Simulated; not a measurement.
## 1 ML Cr on Ru(0001), fcc site, 2 substrate layers: which magnetic order is lowest

Wanted: the moments of 1 ML Cr on Ru(0001), fcc site, 2 substrate layers and the energy of each order that was tried.

Calculated with an electronic-structure code; PBE; plane-wave spin-polarised DFT, collinear, PAW, self-consistent single point; PAW set soft_1.

In doubt: couplings from runs with rigid moments are approximate, which bears on exchange couplings and what follows from them.

### 1. The starting structure

The cell holds 3 atoms: 2 Ru and 1 Cr. Its edges and angles: a = 2.706 Å, b = 2.706 Å, c = 18.260 Å, α = 90.0°, β = 90.0°, γ = 120.0°. pseudomorphic film on the measured substrate lattice, hard-sphere layer spacings, unrelaxed, 14 A of vacuum. Vacuum lies along c.

### 2. Start 1: ferro +

A self-consistent run from these starting moments shows which magnetic state they lead to.

All moments start parallel, the simplest order.

input.yaml

```yaml
crystal:
  lattice:
    - [2.7058, 0.0, 0.0]
    - [-1.3529, 2.343292, 0.0]
    - [0.0, 0.0, 18.260316]
  atoms:
    - { symbol: Ru, position: [0.0, 0.0, 0.383345] }
    - { symbol: Ru, position: [0.666667, 0.333333, 0.500591] }
    - { symbol: Cr, position: [0.333333, 0.666667, 0.616655], spin: 2.5 }
magnetization:
  spin_polarized: true
kpoints:
  mp_grid: { grid: [18, 18, 1] }
hamiltonian:
  xc: pbe
  pseudopotentials: { kind: paw, paw: { folder: soft_1 } }
scf:
  occupations: { method: fermi_dirac, width: 0.1 }
  lower_state_search: "off"
checkpoint:
  write: ground.run
  compress: false
  write_wavefunctions: false
  write_every: 100000
```

The run is started by

```sh
dft run input.yaml --threads 4 --pin off --max-ram 8192MiB --backend cpu --events-out ev --progress --plain --runs-dir out
```

Numbers of over 12 decimals in the logs are rounded to 6 here.

Log:

```text
Warning: the atoms were moved onto the symmetric positions of the space group found under crystal.symmetry.tolerance 1.0e-5 (fractional; no operation is sought that the atoms, as they stand in a round, miss by more than twice it, and no atom is moved by as much as it), and the run uses the moved positions. Before a round's move an operation carried an atom to 2.71e-6 Å from where it should land, the largest such dist [...]
Engine: dft, aarch64-unknown-linux-gnu
Pseudopotentials: kind: paw
Pseudopotential: Ru, paw, valence charge 16, recommended cutoff 420 eV (normal), soft_1/Ru.paw
Pseudopotential: Cr, paw, valence charge 14, recommended cutoff 420 eV (normal), soft_1/Cr.paw
Functional definition: PBE
  parameter kappa = 0.804
  parameter beta = 0.066725
  exchange = pbe_x(kappa = kappa, mu = beta*pi^2/3)
  correlation = pbe_c(beta = beta)
Crystal: 3 atoms, lattice volume = 115.779 Å³
Basis set: ecut = 420 eV, 2287 PW (Γ)
Bands: 30, of which v1, the nominal top of the filled ones, is band 23 counted from 1 (22 counted from 0)
Symmetry: 6 space group operations
Space group: P3m1 (ITA 156), of the structure as read, at distance tolerance 4.9e-5 Å
Magnetic group: BNS 156.49 (UNI 1279), of the structure as read, at distance tolerance 4.9e-5 Å
k-points: 37 of 324 (time reversal used)
Non-local potential: Ru, projectors of the file, l = 0: 3, l = 1: 2, l = 2: 2, l = 3: 1
Non-local potential: Cr, projectors of the file, l = 0: 3, l = 1: 2, l = 2: 3, l = 3: 1
PAW form: soft (Blöchl's): semilocal exchange-correlation on the pseudo side does not see the compensation charge
PAW one-centre angular grid: Ru, 590 points (default); XC on 64 Gauss nodes
PAW one-centre angular grid: Cr, 590 points (default); XC on 64 Gauss nodes
Initial density: superposition of atomic densities (neutral atoms: chi_scale 0, normalization atom)
Starting moments: Σ|m| = 2.5 μB on 1 of 3 sites
Initial wavefunctions: pseudopotential atomic-orbital guess
Functional: x = pbe(κ = 0.804, μ = 0.219515), c = pbe(β = 0.066725)
SCF iter   1: F=—  HF=-15135.409480 eV  |F-HF|=—  |Δ(HF+E_count)|=         —  Δρ=9.44e-2 (↑9.44e-2 ↓2.94e-2)  dr2=3.95e1  dr2_m=1.62e0  M=1.762 μB ∫|m|=1.919 μB  β_m=0.30  ethr=3.10e-3  ⟨swp⟩=7.6  Hψ=10302  notcnv=0
preconditioner: auto → LDOS  [metal: Δε(μ)=0.017 eV  Ē_g=5.257 eV  σ=0.100 eV  W_gap=0.04  n_scr=12 (ndim 8)  ℏωp=16.2 eV  f_vac=0.558  D(μ)=4.38/eV (n_scr^D=14)]
spin=Collinear: LDOS preconditioning applied to the charge; magnetization (m = ρ↑ − ρ↓) channel mixes plain (no charge-response kernel on spin).
SCF iter   2: F=—  HF=-15132.984229 eV  |F-HF|=—  |Δ(HF+E_count)|=    2.43e0  Δρ=4.45e-2 (↑4.45e-2 ↓1.84e-2)  dr2=1.23e1  dr2_m=3.71e-1  M=1.988 μB ∫|m|=2.183 μB  β_m=0.30  ethr=3.10e-3  ⟨swp⟩=2.8  Hψ=5350  notcnv=0
SCF iter   3: F=—  HF=-15132.397162 eV  |F-HF|=—  |Δ(HF+E_count)|=   5.87e-1  Δρ=1.37e-2 (↑8.12e-3 ↓1.37e-2)  dr2=4.02e-1  dr2_m=4.01e-2  M=2.099 μB ∫|m|=2.377 μB  β_m=0.30  ethr=3.10e-3  ⟨swp⟩=3.2  Hψ=4771  notcnv=0
SCF iter   4: F=—  HF=-15132.434842 eV  |F-HF|=—  |Δ(HF+E_count)|=   3.77e-2  Δρ=1.10e-2 (↑1.10e-2 ↓7.44e-3)  dr2=2.88e-1  dr2_m=5.93e-2  M=2.015 μB ∫|m|=2.309 μB  β_m=0.30  ethr=8.73e-4  ⟨swp⟩=2.8  Hψ=3755  notcnv=0
SCF iter   5: F=—  HF=-15132.453676 eV  |F-HF|=—  |Δ(HF+E_count)|=   1.88e-2  Δρ=5.89e-3 (↑5.77e-3 ↓5.89e-3)  dr2=3.50e-2  dr2_m=3.31e-2  M=1.976 μB ∫|m|=2.303 μB  β_m=0.30  ethr=6.26e-4  ⟨swp⟩=2.0  Hψ=2528  notcnv=0
SCF iter   6: F=—  HF=-15132.466319 eV  |F-HF|=—  |Δ(HF+E_count)|=   1.26e-2  Δρ=5.30e-3 (↑2.99e-3 ↓5.30e-3)  dr2=4.86e-2  dr2_m=1.58e-2  M=1.975 μB ∫|m|=2.326 μB  β_m=1.00  ethr=7.60e-5  ⟨swp⟩=2.3  Hψ=3247  notcnv=0
SCF iter   7: F=—  HF=-15132.475769 eV  |F-HF|=—  |Δ(HF+E_count)|=   9.45e-3  Δρ=1.34e-3 (↑1.07e-3 ↓1.34e-3)  dr2=1.08e-2  dr2_m=7.94e-4  M=1.952 μB ∫|m|=2.360 μB  β_m=0.30  ethr=7.60e-5  ⟨swp⟩=1.2  Hψ=2291  notcnv=0
SCF iter   8: F=—  HF=-15132.476523 eV  |F-HF|=—  |Δ(HF+E_count)|=   7.54e-4  Δρ=1.09e-3 (↑1.09e-3 ↓9.20e-4)  dr2=2.36e-4  dr2_m=1.03e-3  M=1.938 μB ∫|m|=2.355 μB  β_m=0.30  ethr=2.34e-5  ⟨swp⟩=1.6  Hψ=2475  notcnv=0
Mixer restart at iter 8: flushing history
spin-set hold released at iteration 8 (site moments contracting): the magnetisation degrees of freedom join the quasi-Newton model from the next iteration; the mixer history was flushed
SCF iter   9: F=—  HF=-15132.477122 eV  |F-HF|=—  |Δ(HF+E_count)|=   5.99e-4  Δρ=1.10e-3 (↑1.10e-3 ↓1.01e-3)  dr2=9.92e-5  dr2_m=1.16e-3  M=1.927 μB ∫|m|=2.351 μB  β_m=0.46  ethr=5.13e-7  ⟨swp⟩=2.5  Hψ=3702  notcnv=0
[...]
SCF iter  44: F=—  HF=-15132.492671 eV  |F-HF|=—  |Δ(HF+E_count)|=   5.89e-6  Δρ=1.39e-5 (↑1.39e-5 ↓1.21e-5)  dr2=1.48e-6  dr2_m=7.27e-8  M=0.009 μB ∫|m|=0.011 μB  β_m=0.82  ethr=3.64e-8  ⟨swp⟩=2.2  Hψ=3155  notcnv=0
SCF iter  45: F=—  HF=-15132.492671 eV  |F-HF|=—  |Δ(HF+E_count)|=   1.93e-7  Δρ=6.24e-6 (↑5.67e-6 ↓6.24e-6)  dr2=5.78e-7  dr2_m=2.11e-8  M=0.006 μB ∫|m|=0.007 μB  β_m=0.73  ethr=3.22e-9  ⟨swp⟩=2.8  Hψ=3986  notcnv=0
SCF iter  46: F=—  HF=-15132.492672 eV  |F-HF|=—  |Δ(HF+E_count)|=   1.03e-7  Δρ=3.41e-6 (↑2.96e-6 ↓3.41e-6)  dr2=2.29e-7  dr2_m=5.81e-9  M=0.003 μB ∫|m|=0.003 μB  β_m=0.83  ethr=1.26e-9  ⟨swp⟩=2.5  Hψ=3914  notcnv=0
iter 47 did not close the SCF: its close was put off for a magnetic moment that had not settled (scf_convergence_deferred on its scf_iter line)
SCF iter  47: F=-15132.492672 eV  HF=-15132.492672 eV  |F-HF|=1.00e-8  |Δ(HF+E_count)|=   3.08e-8  Δρ=1.38e-6 (↑1.28e-6 ↓1.38e-6)  dr2=1.25e-8  dr2_m=7.38e-10  M=-0.000 μB ∫|m|=0.000 μB  β_m=0.77  ethr=2.17e-10  ⟨swp⟩=1.2  Hψ=7027  notcnv=0
iter 48 did not close the SCF: its close was put off for a magnetic moment that had not settled (scf_convergence_deferred on its scf_iter line)
SCF iter  48: F=-15132.492672 eV  HF=-15132.492672 eV  |F-HF|=4.57e-10  |Δ(HF+E_count)|=  9.86e-10  Δρ=6.52e-7 (↑6.52e-7 ↓6.16e-7)  dr2=1.61e-10  dr2_m=3.93e-10  M=-0.001 μB ∫|m|=0.001 μB  β_m=0.89  ethr=2.73e-11  ⟨swp⟩=1.0  Hψ=6828  notcnv=0
iter 49 did not close the SCF: its close was put off for a magnetic moment that had not settled (scf_convergence_deferred on its scf_iter line)
SCF iter  49: F=-15132.492672 eV  HF=-15132.492672 eV  |F-HF|=5.69e-10  |Δ(HF+E_count)|=   2.30e-9  Δρ=4.37e-7 (↑4.37e-7 ↓2.87e-7)  dr2=6.66e-10  dr2_m=5.17e-11  M=0.000 μB ∫|m|=0.000 μB  β_m=0.85  ethr=1.00e-12  ⟨swp⟩=1.0  Hψ=8628  notcnv=0
SCF iter  50: F=-15132.492672 eV  HF=-15132.492672 eV  |F-HF|=1.51e-10  |Δ(HF+E_count)|=  1.76e-10  Δρ=2.12e-7 (↑2.12e-7 ↓1.69e-7)  dr2=1.92e-10  dr2_m=1.88e-11  M=0.000 μB ∫|m|=0.000 μB  ethr=1.00e-12  ⟨swp⟩=1.0  Hψ=6477  notcnv=0
WARN: the starting moments were not kept: the SCF closed with an absolute magnetisation of 6.8e-5 μB, where they sum to 2.5 μB in size (1 site). That is at most 0.1 of that sum. Measured as dr2_m measures the in/out step, that magnetisation stands 2.4e-9 eV from none, at or under the dr2_threshold of 1.0e-7 eV: it is no larger than a step whose dr2_m would equal this threshold. The system may hold no moment; this SCF [...]
SCF 1 converged in 50 iterations: F = -15132.492672 eV  dr2 = 1.92e-10
  greatest PAW one-centre occupation: 1.000 electrons in one spin orbital (limit 2), on the Cr atom at site 2 (counted from 0), in its partial waves of l = 0
SCF converged after 50 iterations
Magnetization: 0.0001 μB (23.0000 up, 23.0000 down)
Absolute magnetization: 0.0001 μB (∫|ρ↑−ρ↓|, with the PAW one-centre terms)
Spin contamination: 0.0000 ħ² per cell (⟨S²⟩ above its minimum at these occupations)
Per-site moments (μB) at R_I (Å): [(9.051619845754442e-7, 1.093251), (-6.187718621362436e-6, 1.086071), (4.8252167484686023e-5, 1.086071)]
Free energy (F): -15132.492672 eV
Harris-Foulkes:  -15132.492672 eV  (|F-HF|=1.51e-10)
Internal energy: -15132.304897 eV  (E = F + TS)
E sigma→0 (E₀):  -15132.398784 eV
Entropy (-TS):   -0.187775 eV (-62.592 meV/atom)
Fermi energy:    4.208288 eV
--- Per-component energies (eV) ---
  E_band       = -1063.694811
  E_kinetic    = 1214.803759
  E_local      = -44656.726666  (includes V_loc(G=0)·N_el)
  E_nonlocal   = 871.125874
  E_hartree    = 21460.959612
  E_xc         = -451.148877
  E_vxc        = -570.965525  (∫ρ·V_xc dr)
  E_paw        = -8222.772876  (= ΣΔE_a)
  E_vpaw       = -843.854264  (= ΣTr[D̂ρ^β])
  E_aug_tail   = 0.002139  (compensation charges beyond the density's cutoff)
  E_ewald      = 14651.452138
  E_smearing   = -0.187775  (= −TS)
  E_closure    = -0.000000  (closes the sum)
  Σ components = -15132.492672   (vs F -15132.492672, Δ=0.00e0)
```

Elapsed: 31 s, on 4 threads of Arm Neoverse V1, shared host; peak memory 0.48 GiB.

The column dr2 measures how far the density is from self-consistency, as an energy; F and HF (Harris–Foulkes) agree once it is small.

The site moment vanishes on all atoms.

The run ends non-magnetic by the rule used here (no moment over 0.15 μB; the largest is 0.000).

### 3. Run 2 (antiferro q=(0,1/2,0) +−)

Wavevectors q are in fractions of the reciprocal vectors of the first cell as typed.

Opposed moments come next; the k mesh has the same density, so that energies compare.

This order needs a doubled cell of 6 atoms.

input.yaml, the sections that differ from step 2:

```yaml
crystal:
  lattice:
    - [2.7058, 0.0, 0.0]
    - [-2.7058, 4.686584, 0.0]
    - [0.0, 0.0, 18.260316]
  atoms:
    - { symbol: Ru, position: [0.0, 0.0, 0.383345] }
    - { symbol: Ru, position: [0.0, 0.5, 0.383345] }
    - { symbol: Ru, position: [0.666667, 0.1666665, 0.500591] }
    - { symbol: Ru, position: [0.666667, 0.6666665, 0.500591] }
    - { symbol: Cr, position: [0.333333, 0.3333335, 0.616655], spin: 2.5 }
    - { symbol: Cr, position: [0.333333, 0.8333335, 0.616655], spin: -2.5 }
kpoints:
  mp_grid: { grid: [18, 9, 1] }
# magnetization, hamiltonian, scf, checkpoint: as in step 2
```

Log:

```text
[...]
Crystal: 6 atoms, lattice volume = 231.558 Å³
Basis set: ecut = 420 eV, 4531 PW (Γ)
Bands: 59, of which v1, the nominal top of the filled ones, is band 46 counted from 1 (45 counted from 0)
Symmetry: 2 space group operations
[...]
k-points: 50 of 162 (time reversal used)
[...]
Starting moments: Σ|m| = 5 μB on 2 of 6 sites
Starting magnetic order: antiferromagnet; a translation exchanges its spin sublattices: spin-degenerate at every k-point
[...]
SCF iter   1: F=—  HF=-30270.872161 eV  |F-HF|=—  |Δ(HF+E_count)|=         —  Δρ=6.44e-2 (↑6.44e-2 ↓6.44e-2)  dr2=6.38e1  dr2_m=2.54e0  M=0.000 μB ∫|m|=3.692 μB  β_m=0.30  ethr=3.10e-3  ⟨swp⟩=8.2  Hψ=12861  notcnv=0
[...]
SCF iter  16: F=-30265.439873 eV  HF=-30265.439873 eV  |F-HF|=5.14e-8  |Δ(HF+E_count)|=   1.45e-7  Δρ=4.64e-6 (↑4.64e-6 ↓4.63e-6)  dr2=7.42e-8  dr2_m=3.53e-8  M=0.000 μB ∫|m|=6.279 μB  ethr=1.09e-10  ⟨swp⟩=3.0  Hψ=6525  notcnv=0
SCF 1 converged in 16 iterations: F = -30265.439873 eV  dr2 = 7.42e-8
[...]
SCF converged after 16 iterations
Magnetization: 0.0000 μB (46.0000 up, 46.0000 down)
Absolute magnetization: 6.3019 μB (∫|ρ↑−ρ↓|, with the PAW one-centre terms)
[...]
Per-site moments (μB) at R_I (Å): [(0.086550, 1.093251), (-0.086550, 1.093251), (-0.027975, 1.086071), (0.027975, 1.086071), (2.624403, 1.086071), (-2.624403, 1.086071)]
Free energy (F): -30265.439873 eV
[...]
Internal energy: -30265.138519 eV  (E = F + TS)
E sigma→0 (E₀):  -30265.289196 eV
Entropy (-TS):   -0.301354 eV (-50.226 meV/atom)
Fermi energy:    4.364029 eV
[...]
```

The job ended after 23 s (4 threads; peak memory 1.1 GiB; 92 s of CPU time).

Site moment by atom:

| atom | site moment (μB) |
| --- | --- |
| Ru1 | 0.09 |
| Ru2 | -0.09 |
| Ru3 | -0.03 |
| Ru4 | 0.03 |
| Cr5 | 2.62 |
| Cr6 | -2.62 |

The run ends antiferromagnetic, with moments up to 2.62 μB, 75.8 meV an atom below the first run in free energy.

### 4. Energies of the orders

Lowest of the starts tried; no proof of the ground state; «order kept» is no where a typed moment turned over or fell under 0.15 μB. Ranking, by row:

| typed order | final state | order kept | energy over the lowest (meV an atom) | energy (meV a magnetic atom) | largest moment (μB) | net moment (μB a cell) | atoms |
| --- | --- | --- | --- | --- | --- | --- | --- |
| antiferro q=(0,1/2,0) +- | antiferromagnetic | yes | 0 | 0 | 2.624 | 0 | 6 |
| ferro + | non-magnetic | no | 75.75 | 227.3 | 0 | 0 | 3 |

### 5. Results

| Quantity | Value |
| --- | --- |
| lowest state found | antiferromagnetic (typed antiferro q=(0,1/2,0) +−) |
| largest site moment in that state | 2.62 μB |
| net moment a cell in that state | 0 μB |
| next state | non-magnetic, 227 meV a magnetic atom higher |

Of the runs that finished, the antiferromagnetic state from the start «antiferro q=(0,1/2,0) +−» lies lowest, with moments up to 2.62 μB, 227 meV a magnetic atom below the next, a non-magnetic state. That difference is the free energy gained by forming the moments at this smearing; at zero width it is larger. 1 of 2 starts lost or turned typed moments, so their energies belong to the state reached, not the one typed. A coupling run on the lowest state with moments reads a negative rotation (-6.4 meV a cell at q = (0.13, -0.13, 0.00) of its cell, a point of a coarse mesh), so another order, collinear or not, may lie lower; for orders in the ranking the self-consistent energies outweigh this reading.

**Limits.** Only free energies at a smearing of 0.1 eV are compared; with states at the Fermi level the differences shift at zero width. Only 2 distinct end states were reached, which is no proof of the ground state: further patterns and wavevectors are not in the ranking. The program's own search for lower states was off in the run that this rests on.

[Logs and program files are shortened in this print: banners, set-up blocks, solver, clock and traceback lines can be left out without a mark of their own.]

[Logs are printed without paths, hosts, clocks, repeated set-up lines and the standing remarks that a program may print on its own settings, such as how far it seeks lower states.]

[Hosts, paths, dates, database ids (printed as entryN), source tags and the programs' standing remarks are cut or masked in the printed files.]

[Where a cell is said to come from a database of computed structures, the database is the Materials Project.]
